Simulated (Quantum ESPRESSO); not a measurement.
# SiC, zinc blende or diamond type, strained in the (001) plane, stepped through biaxial strain in the plane, part 4 of 5

Wanted: a table for SiC, zinc blende or diamond type, strained in the (001) plane against biaxial strain in the plane, and what can be fitted to it.

Quantum ESPRESSO 7.5; plane-wave DFT, PBE, GBRV ultrasoft pseudopotentials.

So far. Step 2 (Variable-cell relaxation of the reference):  The last row is no step: it is a fresh SCF in the final cell with a new plane-wave basis, +0 meV from the row before. Step 3 (Relaxing cell and ions, -4 %):  The last row is no step: it is a fresh SCF in the final cell with a new plane-wave basis, -0 meV from the row before.

### Step 6. Variable-cell relaxation, -3 %

File m1.relax.in:

```
&control
  prefix = 'm1.relax'
  outdir = './out'
  pseudo_dir = './pseudo'
  nstep = 40
  forc_conv_thr = 0.001
  calculation = 'vc-relax'
/
&system
  ibrav = 0
  nat = 4
  ntyp = 2
  ecutwfc = 50
  ecutrho = 250
  occupations = 'fixed'
/
&electrons
  conv_thr = 1e-10
  mixing_beta = 0.6
  electron_maxstep = 120
/
&ions
/
&cell
  cell_dofree = 'z'
  press_conv_thr = 0.3
/
ATOMIC_SPECIES
  Si  28.0850  si_pbe_v1.uspp.F.UPF
  C   12.0110  c_pbe_v1.2.uspp.F.UPF
CELL_PARAMETERS angstrom
  3.00332447309000 0.00000000000000 0.00000000000000
  0.00000000000000 3.00332447309000 0.00000000000000
  0.00000000000000 0.00000000000000 4.37841118700000
ATOMIC_POSITIONS crystal
  Si  0.000000000000 0.000000000000 0.000000000000
  C   0.500000000000 0.000000000000 0.249999454300
  Si  0.500000000000 0.500000000000 0.500000000000
  C   0.000000000000 0.500000000000 0.750000545700
K_POINTS automatic
  8 8 6 0 0 0
```

Command:

```sh
$ OMP_NUM_THREADS=1 mpirun -n 4 pw.x -nk 4 -in m1.relax.in > m1.relax.out
```

The program printed:

```text
[banner, memory and clock lines left out]
Program PWSCF v.7.5 starts
[...]
Message from routine setup:
[...]
number of electrons       =        16.00
     number of Kohn-Sham states=            8
     kinetic-energy cutoff     =      50.0000  Ry
     charge density cutoff     =     250.0000  Ry
[...]
number of k points=    60
[...]
Dense  grid:    17745 G-vectors     FFT dimensions: (  30,  30,  45)
[...]
Starting wfcs are   16 randomized atomic wfcs
[...]
estimated scf accuracy    <       0.90029457 Ry
[...]
estimated scf accuracy    <       0.08668859 Ry
[...]
estimated scf accuracy    <       0.00794585 Ry
[...]
estimated scf accuracy    <       0.00528597 Ry
[...]
estimated scf accuracy    <       0.00063396 Ry
[...]
estimated scf accuracy    <       0.00103432 Ry
[...]
estimated scf accuracy    <       0.00008215 Ry
[...]
estimated scf accuracy    <       0.00000029 Ry
[...]
estimated scf accuracy    <       0.00000111 Ry
[...]
estimated scf accuracy    <       0.00000462 Ry
[...]
estimated scf accuracy    <       0.00000116 Ry
[...]
estimated scf accuracy    <       0.00000007 Ry
[...]
estimated scf accuracy    <       0.00000003 Ry
[...]
estimated scf accuracy    <          5.1E-09 Ry
[...]
highest occupied level (ev):    10.1310
!    total energy              =     -42.22561355 Ry
     estimated scf accuracy    <          4.6E-11 Ry
[...]
one-electron contribution =      12.08678902 Ry
     hartree contribution      =       4.59795873 Ry
     xc contribution           =     -16.38421595 Ry
     ewald contribution        =     -42.52614536 Ry
     convergence has been achieved in  15 iterations
[...]
Total force =     0.000000     Total SCF correction =     0.000000
[...]
estimated scf accuracy    <       0.00015675 Ry
[...]
estimated scf accuracy    <       0.00001334 Ry
[...]
estimated scf accuracy    <       0.00000138 Ry
[...]
estimated scf accuracy    <       0.00000036 Ry
[...]
estimated scf accuracy    <       0.00000009 Ry
[...]
estimated scf accuracy    <          4.3E-10 Ry
[...]
estimated scf accuracy    <          3.7E-10 Ry
[...]
highest occupied level (ev):     9.9811
!    total energy              =     -42.22708240 Ry
     estimated scf accuracy    <          2.9E-11 Ry
[...]
one-electron contribution =      11.81592306 Ry
     hartree contribution      =       4.61459326 Ry
     xc contribution           =     -16.33603696 Ry
     ewald contribution        =     -42.32156177 Ry
     convergence has been achieved in   8 iterations
[...]
Total force =     0.000000     Total SCF correction =     0.000000
[...]
estimated scf accuracy    <       0.00001121 Ry
[...]
estimated scf accuracy    <       0.00000095 Ry
[...]
estimated scf accuracy    <       0.00000009 Ry
[...]
estimated scf accuracy    <       0.00000002 Ry
[...]
estimated scf accuracy    <          8.3E-09 Ry
[...]
estimated scf accuracy    <          9.1E-11 Ry
[...]
estimated scf accuracy    <          3.5E-11 Ry
[...]
estimated scf accuracy    <          6.8E-12 Ry
[...]
estimated scf accuracy    <          1.2E-12 Ry
[...]
highest occupied level (ev):     9.9422
!    total energy              =     -42.22715206 Ry
     estimated scf accuracy    <          1.2E-13 Ry
[...]
one-electron contribution =      11.74525649 Ry
     hartree contribution      =       4.61871865 Ry
     xc contribution           =     -16.32321866 Ry
     ewald contribution        =     -42.26790854 Ry
     convergence has been achieved in  10 iterations
[...]
Total force =     0.000000     Total SCF correction =     0.000000
[...]
number of electrons       =        16.00
     number of Kohn-Sham states=            8
     kinetic-energy cutoff     =      50.0000  Ry
     charge density cutoff     =     250.0000  Ry
[...]
number of k points=    60
[...]
Dense  grid:    18131 G-vectors     FFT dimensions: (  30,  30,  45)
[...]
Starting wfcs are   16 randomized atomic wfcs
[...]
estimated scf accuracy    <       0.89605661 Ry
[...]
estimated scf accuracy    <       0.09351049 Ry
[...]
estimated scf accuracy    <       0.00883694 Ry
[...]
estimated scf accuracy    <       0.00707298 Ry
[...]
estimated scf accuracy    <       0.00102467 Ry
[...]
estimated scf accuracy    <       0.00108320 Ry
[...]
estimated scf accuracy    <       0.00011398 Ry
[...]
estimated scf accuracy    <       0.00000227 Ry
[...]
estimated scf accuracy    <       0.00000437 Ry
[...]
estimated scf accuracy    <       0.00000543 Ry
[...]
estimated scf accuracy    <       0.00000072 Ry
[...]
estimated scf accuracy    <       0.00000001 Ry
[...]
estimated scf accuracy    <       0.00000001 Ry
[...]
estimated scf accuracy    <       0.00000001 Ry
[...]
estimated scf accuracy    <          1.6E-09 Ry
[...]
estimated scf accuracy    <          2.7E-10 Ry
[...]
estimated scf accuracy    <          1.4E-10 Ry
[...]
estimated scf accuracy    <          2.3E-12 Ry
[...]
highest occupied level (ev):     9.9422
!    total energy              =     -42.22716401 Ry
     estimated scf accuracy    <          4.9E-13 Ry
[...]
one-electron contribution =      11.74523785 Ry
     hartree contribution      =       4.61873060 Ry
     xc contribution           =     -16.32322392 Ry
     ewald contribution        =     -42.26790854 Ry
     convergence has been achieved in  19 iterations
[...]
Total force =     0.000000     Total SCF correction =     0.000000
[...]
```

Elapsed: 33 s, on 4 MPI ranks of Intel Xeon at 2.70GHz, shared host; peak memory 0.32 GiB; 2.2 min of CPU time.

Step by step:

| step | energy less that of the first step (eV) | largest force (eV/Å) | volume (Å³) |
| --- | --- | --- | --- |
| 1 | 0.0000 | 0.0000 | 39.49 |
| 2 | -0.0200 | 0.0000 | 40.09 |
| 3 | -0.0209 | 0.0000 | 40.25 |
| 4 | -0.0211 | 0.0000 | 40.25 |

| conventional cell, symmetrised | before | after | change |
| --- | --- | --- | --- |
| a (Å) | 3.003 | 3.003 | -0.0 % |
| b (Å) | 3.003 | 3.003 | -0.0 % |
| c (Å) | 4.378 | 4.462 | +1.9 % |
| volume (Å³/atom) | 9.87 | 10.06 | +1.9 % |

Final coordinates:

```cif
data_structure
_symmetry_space_group_name_H-M 'P 1'
_symmetry_Int_Tables_number 1
_cell_length_a 3.0033
_cell_length_b 3.0033
_cell_length_c 4.4622
_cell_angle_alpha 90.000
_cell_angle_beta 90.000
_cell_angle_gamma 90.000
_cell_volume 40.25
loop_
_atom_site_label
_atom_site_type_symbol
_atom_site_fract_x
_atom_site_fract_y
_atom_site_fract_z
_atom_site_occupancy
Si1 Si 0.00000 0.00000 0.00000 1
C2 C 0.50000 0.00000 0.25000 1
Si3 Si 0.50000 0.50000 0.50000 1
C4 C 0.00000 0.50000 0.75000 1
```

 The last row is no step: it is a fresh SCF in the final cell with a new plane-wave basis, -0 meV from the row before.

Numbers from this step:

- free energy: -574.5298 eV
- valence top, on the run's zero: 9.942 eV

### Step 7. Self-consistent run, -3 %

File m1.scf.in:

```
&control
  prefix = 'm1.scf'
  outdir = './out'
  pseudo_dir = './pseudo'
  calculation = 'scf'
  tprnfor = .true.
/
&system
  ibrav = 0
  nat = 4
  ntyp = 2
  ecutwfc = 40
  ecutrho = 200
  occupations = 'fixed'
  nbnd = 12
/
&electrons
  conv_thr = 1e-09
  mixing_beta = 0.6
  electron_maxstep = 120
/
ATOMIC_SPECIES
  Si  28.0850  si_pbe_v1.uspp.F.UPF
  C   12.0110  c_pbe_v1.2.uspp.F.UPF
CELL_PARAMETERS angstrom
  3.00332447300000 0.00000000000000 0.00000000000000
  0.00000000000000 3.00332447300000 0.00000000000000
  0.00000000000000 0.00000000000000 4.46223355000000
ATOMIC_POSITIONS crystal
  Si  0.000000000000 0.000000000000 0.000000000000
  C   0.500000000000 0.000000000000 0.249999417800
  Si  0.500000000000 0.500000000000 0.500000000000
  C   0.000000000000 0.500000000000 0.750000582200
K_POINTS automatic
  8 8 6 0 0 0
```

Command:

```sh
$ OMP_NUM_THREADS=1 mpirun -n 4 pw.x -nk 4 -in m1.scf.in > m1.scf.out
```

The program printed:

```text
[banner, memory and clock lines left out]
Program PWSCF v.7.5 starts
[...]
Message from routine setup:
[...]
number of electrons       =        16.00
     number of Kohn-Sham states=           12
     kinetic-energy cutoff     =      40.0000  Ry
     charge density cutoff     =     200.0000  Ry
[...]
number of k points=    60
[...]
Dense  grid:    12961 G-vectors     FFT dimensions: (  25,  25,  40)
[...]
Starting wfcs are   16 randomized atomic wfcs
[...]
estimated scf accuracy    <       0.89016770 Ry
[...]
estimated scf accuracy    <       0.11776515 Ry
[...]
estimated scf accuracy    <       0.00519066 Ry
[...]
estimated scf accuracy    <       0.00211982 Ry
[...]
estimated scf accuracy    <       0.00001276 Ry
[...]
estimated scf accuracy    <       0.00000010 Ry
[...]
estimated scf accuracy    <       0.00000010 Ry
[...]
estimated scf accuracy    <       0.00000003 Ry
[...]
highest occupied, lowest unoccupied level (ev):     9.9431   11.0208
!    total energy              =     -42.22652814 Ry
     estimated scf accuracy    <          7.6E-10 Ry
[...]
one-electron contribution =      11.74631540 Ry
     hartree contribution      =       4.61807324 Ry
     xc contribution           =     -16.32300823 Ry
     ewald contribution        =     -42.26790855 Ry
     convergence has been achieved in   9 iterations
[...]
Total force =     0.000008     Total SCF correction =     0.000005
[...]
```

The job ended after 7.8 s (4 MPI ranks; peak memory 0.27 GiB; 29 s of CPU time).

This step gave:

| Property | Result |
| --- | --- |
| free energy | -574.5212 eV |
| valence top, on the run's zero | 9.943 eV |
| conduction bottom, on the run's zero | 11.02 eV |
| gap by band count | 1.078 eV |

### Step 8. Complex bands with pwcond.x, -3 %

File m1.cbs.in:

```
&inputcond
  outdir = './out'
  prefixl = 'm1.scf'
  band_file = 'm1.cbs'
  ikind = 0
  ewind = 4.0
  epsproj = 1e-05
  nz1 = 7
  energy0 = 4.5
  denergy = -0.1
/
3
  0.00000000 0.00000000 1.00000000
  0.50000000 0.00000000 1.00000000
  0.50000000 0.50000000 1.00000000
56
```

Command:

```sh
$ OMP_NUM_THREADS=1 mpirun -n 4 pwcond.x -in m1.cbs.in > m1.cbs.out
```

The program printed:

```text
[banner, memory and clock lines left out]
Program PWCOND v.7.5 starts
[citation notice left out]

[...]
./out/m1.scf.save/

     IMPORTANT: XC functional enforced from input :
     Exchange-correlation= PBE
                           (   1   4   3   4   0   0   0)
     Any further DFT definition will be discarded
     Please, verify this is what you really want

     Reading collected, re-writing distributed wavefunctions

===== INPUT FILE containing the left lead =====

     GEOMETRY:

     lattice parameter (alat)  =       5.6755  a.u.
[...]
-0.4631299  -0.0000000   4.4000000
 Left moving states:
   k1(2pi/a)   k2(2pi/a)   E-Ef (eV)
   0.4631292  -0.0000000   4.4000000
[... further energies and points left out ...]
---  E-Ef =   -0.9000000  k =    0.5000000   0.5000000
---  ie =         55  ik =          3
 Nchannels of the left tip =            0
 Right moving states:
   k1(2pi/a)   k2(2pi/a)   E-Ef (eV)
 Left moving states:
   k1(2pi/a)   k2(2pi/a)   E-Ef (eV)

---  E-Ef =   -1.0000000  k =    0.5000000   0.5000000
---  ie =         56  ik =          3
 Nchannels of the left tip =            0
 Right moving states:
   k1(2pi/a)   k2(2pi/a)   E-Ef (eV)
 Left moving states:
   k1(2pi/a)   k2(2pi/a)   E-Ef (eV)

[...]
```

It took 1.8 min on 4 MPI ranks; peak memory 0.25 GiB; 7.1 min of CPU time.

K across = (0, 0) in the cell's reciprocal vectors; values within 0.0025 1/Å of each other count once, columns are sorted by size at each energy, a dash where no further value was kept. Im kz of the slowest decaying states against energy, zero at the highest filled level of the SCF mesh:

| energy (eV) | decay 1 (Å⁻¹) | decay 2 (Å⁻¹) | decay 3 (Å⁻¹) |
| --- | --- | --- | --- |
| -1.00 | 0.712 | 1.27 | 2.11 |
| -0.70 | 0.666 | 1.24 | 2.09 |
| -0.50 | 0.634 | 1.22 | 2.08 |
| -0.20 | 0.127 | 0.583 | 1.18 |
| 0.00 | 0.017 | 0.184 | 0.547 |
| 0.30 | 0.21 | 0.241 | 0.489 |
| 0.60 | 0.281 | 0.286 | 0.425 |
| 0.80 | 0.303 | 0.322 | 0.376 |
| 1.10 | 0.289 | 0.33 | 0.363 |
| 1.40 | 0.161 | 0.351 | 0.395 |
| 1.60 | 0.362 | 0.411 | 0.956 |
| 1.90 | 0.376 | 0.431 | 0.912 |
| 2.10 | 0.383 | 0.441 | 0.881 |
| 2.40 | 0.39 | 0.453 | 0.832 |
| 2.70 | 0.394 | 0.461 | 0.781 |
| 2.90 | 0.396 | 0.464 | 0.744 |
| 3.20 | 0.395 | 0.466 | 0.685 |
| 3.50 | 0.391 | 0.466 | 0.621 |
| 3.70 | 0.387 | 0.464 | 0.574 |
| 4.00 | 0.378 | 0.458 | 0.495 |
| 4.20 | 0.37 | 0.435 | 0.453 |
| 4.50 | 0.324 | 0.356 | 0.443 |

### Step 9. Variable-cell relaxation, 3 %

File m7.relax.in:

```
&control
  prefix = 'm7.relax'
  outdir = './out'
  pseudo_dir = './pseudo'
  nstep = 40
  forc_conv_thr = 0.001
  calculation = 'vc-relax'
/
&system
  ibrav = 0
  nat = 4
  ntyp = 2
  ecutwfc = 50
  ecutrho = 250
  occupations = 'fixed'
/
&electrons
  conv_thr = 1e-10
  mixing_beta = 0.6
  electron_maxstep = 120
/
&ions
/
&cell
  cell_dofree = 'z'
  press_conv_thr = 0.3
/
ATOMIC_SPECIES
  Si  28.0850  si_pbe_v1.uspp.F.UPF
  C   12.0110  c_pbe_v1.2.uspp.F.UPF
CELL_PARAMETERS angstrom
  3.18909712091000 0.00000000000000 0.00000000000000
  0.00000000000000 3.18909712091000 0.00000000000000
  0.00000000000000 0.00000000000000 4.37841118700000
ATOMIC_POSITIONS crystal
  Si  0.000000000000 0.000000000000 0.000000000000
  C   0.500000000000 0.000000000000 0.249999454300
  Si  0.500000000000 0.500000000000 0.500000000000
  C   0.000000000000 0.500000000000 0.750000545700
K_POINTS automatic
  8 8 6 0 0 0
```

Command:

```sh
$ OMP_NUM_THREADS=1 mpirun -n 4 pw.x -nk 4 -in m7.relax.in > m7.relax.out
```

The program printed:

```text
[banner, memory and clock lines left out]
Program PWSCF v.7.5 starts
[...]
Message from routine setup:
[...]
number of electrons       =        16.00
     number of Kohn-Sham states=            8
     kinetic-energy cutoff     =      50.0000  Ry
     charge density cutoff     =     250.0000  Ry
[...]
number of k points=    60
[...]
Dense  grid:    20077 G-vectors     FFT dimensions: (  32,  32,  45)
[...]
Starting wfcs are   16 randomized atomic wfcs
[...]
estimated scf accuracy    <       0.79756226 Ry
[...]
estimated scf accuracy    <       0.11182858 Ry
[...]
estimated scf accuracy    <       0.00947843 Ry
[...]
estimated scf accuracy    <       0.00879501 Ry
[...]
estimated scf accuracy    <       0.00181922 Ry
[...]
estimated scf accuracy    <       0.00028098 Ry
[...]
estimated scf accuracy    <       0.00011939 Ry
[...]
estimated scf accuracy    <       0.00001172 Ry
[...]
estimated scf accuracy    <       0.00000173 Ry
[...]
estimated scf accuracy    <       0.00000044 Ry
[...]
estimated scf accuracy    <       0.00000010 Ry
[...]
estimated scf accuracy    <          5.5E-10 Ry
[...]
highest occupied level (ev):     8.6920
!    total energy              =     -42.22676000 Ry
     estimated scf accuracy    <          5.0E-11 Ry
[...]
one-electron contribution =       9.87879537 Ry
     hartree contribution      =       4.77506486 Ry
     xc contribution           =     -16.02272091 Ry
     ewald contribution        =     -40.85789931 Ry
     convergence has been achieved in  13 iterations
[...]
Total force =     0.000001     Total SCF correction =     0.000000
[...]
estimated scf accuracy    <       0.00007028 Ry
[...]
estimated scf accuracy    <       0.00000712 Ry
[...]
estimated scf accuracy    <       0.00000073 Ry
[...]
estimated scf accuracy    <       0.00000021 Ry
[...]
estimated scf accuracy    <       0.00000009 Ry
[...]
estimated scf accuracy    <          4.1E-09 Ry
[...]
estimated scf accuracy    <          2.7E-10 Ry
[...]
estimated scf accuracy    <          1.5E-10 Ry
[...]
highest occupied level (ev):     8.8730
!    total energy              =     -42.22784342 Ry
     estimated scf accuracy    <          4.8E-11 Ry
[...]
one-electron contribution =      10.08682274 Ry
     hartree contribution      =       4.75458604 Ry
     xc contribution           =     -16.05412637 Ry
     ewald contribution        =     -41.01512584 Ry
     convergence has been achieved in   9 iterations
[...]
Total force =     0.000001     Total SCF correction =     0.000000
[...]
estimated scf accuracy    <       0.00005108 Ry
[...]
estimated scf accuracy    <       0.00000520 Ry
[...]
estimated scf accuracy    <       0.00000053 Ry
[...]
estimated scf accuracy    <       0.00000013 Ry
[...]
estimated scf accuracy    <       0.00000007 Ry
[...]
estimated scf accuracy    <          5.3E-09 Ry
[...]
estimated scf accuracy    <          2.3E-10 Ry
[...]
estimated scf accuracy    <          2.2E-10 Ry
[...]
estimated scf accuracy    <          9.0E-11 Ry
[...]
highest occupied level (ev):     9.0307
!    total energy              =     -42.22813480 Ry
     estimated scf accuracy    <          3.1E-13 Ry
[...]
one-electron contribution =      10.27042238 Ry
     hartree contribution      =       4.73599480 Ry
     xc contribution           =     -16.08127154 Ry
     ewald contribution        =     -41.15328044 Ry
     convergence has been achieved in  10 iterations
[...]
Total force =     0.000000     Total SCF correction =     0.000000
[...]
estimated scf accuracy    <          4.8E-09 Ry
[...]
estimated scf accuracy    <          4.9E-10 Ry
[...]
estimated scf accuracy    <          5.1E-11 Ry
[...]
estimated scf accuracy    <          1.6E-11 Ry
[...]
estimated scf accuracy    <          4.0E-12 Ry
[...]
highest occupied level (ev):     9.0292
!    total energy              =     -42.22813482 Ry
     estimated scf accuracy    <          6.8E-14 Ry
[...]
one-electron contribution =      10.26867364 Ry
     hartree contribution      =       4.73617291 Ry
     xc contribution           =     -16.08101497 Ry
     ewald contribution        =     -41.15196640 Ry
     convergence has been achieved in   6 iterations
[...]
Total force =     0.000000     Total SCF correction =     0.000000
[...]
number of electrons       =        16.00
     number of Kohn-Sham states=            8
     kinetic-energy cutoff     =      50.0000  Ry
     charge density cutoff     =     250.0000  Ry
[...]
number of k points=    60
[...]
Dense  grid:    19709 G-vectors     FFT dimensions: (  32,  32,  45)
[...]
Starting wfcs are   16 randomized atomic wfcs
[...]
estimated scf accuracy    <       0.82862815 Ry
[...]
estimated scf accuracy    <       0.11169737 Ry
[...]
estimated scf accuracy    <       0.01003906 Ry
[...]
estimated scf accuracy    <       0.00986874 Ry
[...]
estimated scf accuracy    <       0.00186805 Ry
[...]
estimated scf accuracy    <       0.00001799 Ry
[...]
estimated scf accuracy    <       0.00008866 Ry
[...]
estimated scf accuracy    <       0.00003585 Ry
[...]
estimated scf accuracy    <       0.00000285 Ry
[...]
estimated scf accuracy    <       0.00000038 Ry
[...]
estimated scf accuracy    <       0.00000031 Ry
[...]
estimated scf accuracy    <       0.00000026 Ry
[...]
estimated scf accuracy    <       0.00000003 Ry
[...]
estimated scf accuracy    <          8.4E-10 Ry
[...]
estimated scf accuracy    <          1.0E-09 Ry
[...]
estimated scf accuracy    <          4.3E-09 Ry
[...]
estimated scf accuracy    <          4.0E-09 Ry
[...]
estimated scf accuracy    <          2.9E-09 Ry
[...]
estimated scf accuracy    <          1.8E-09 Ry
[...]
estimated scf accuracy    <          6.1E-10 Ry
[...]
estimated scf accuracy    <          4.2E-10 Ry
[...]
highest occupied level (ev):     9.0292
!    total energy              =     -42.22812643 Ry
     estimated scf accuracy    <          1.0E-12 Ry
[...]
one-electron contribution =      10.26868754 Ry
     hartree contribution      =       4.73616205 Ry
     xc contribution           =     -16.08100963 Ry
     ewald contribution        =     -41.15196640 Ry
     convergence has been achieved in  22 iterations
[...]
Total force =     0.000000     Total SCF correction =     0.000000
[...]
```

It took 46 s on 4 MPI ranks; peak memory 0.33 GiB.

Step by step:

| step | energy less that of the first step (eV) | largest force (eV/Å) | volume (Å³) |
| --- | --- | --- | --- |
| 1 | 0.0000 | 0.0000 | 44.53 |
| 2 | -0.0147 | 0.0000 | 44.04 |
| 3 | -0.0187 | 0.0000 | 43.61 |
| 4 | -0.0187 | 0.0000 | 43.62 |
| 5 | -0.0186 | 0.0000 | 43.62 |

| conventional cell, symmetrised | before | after | change |
| --- | --- | --- | --- |
| a (Å) | 3.189 | 3.189 | +0.0 % |
| b (Å) | 3.189 | 3.189 | +0.0 % |
| c (Å) | 4.378 | 4.288 | -2.1 % |
| volume (Å³/atom) | 11.13 | 10.90 | -2.1 % |

The relaxed structure:

```xyz
4
Lattice="3.1891 0.0000 0.0000 0.0000 3.1891 0.0000 0.0000 0.0000 4.2885" Properties=species:S:1:pos:R:3 pbc="T T T"
Si    0.0000    0.0000    0.0000
C     1.5945    0.0000    1.0721
Si    1.5945    1.5945    2.1442
C     0.0000    1.5945    3.2164
```

 The last row is no step: it is a fresh SCF in the final cell with a new plane-wave basis, +0 meV from the row before.

Read from the output:

* free energy: -574.5429 eV
* valence top, on the run's zero: 9.029 eV

(Part 4 of 5 ends here.)

[Logs are printed without paths, hosts, clocks, repeated set-up lines and the standing remarks that a program may print on its own settings, such as how far it seeks lower states.]

[Hosts, paths, dates, database ids (printed as entryN), source tags and the programs' standing remarks are cut or masked in the printed files.]

[Maps of the electrostatic potential energy from the unnamed code leave out the sawtooth potential of an applied field or a dipole correction, so their vacuum need not be flat; planar profiles and work functions include it.]
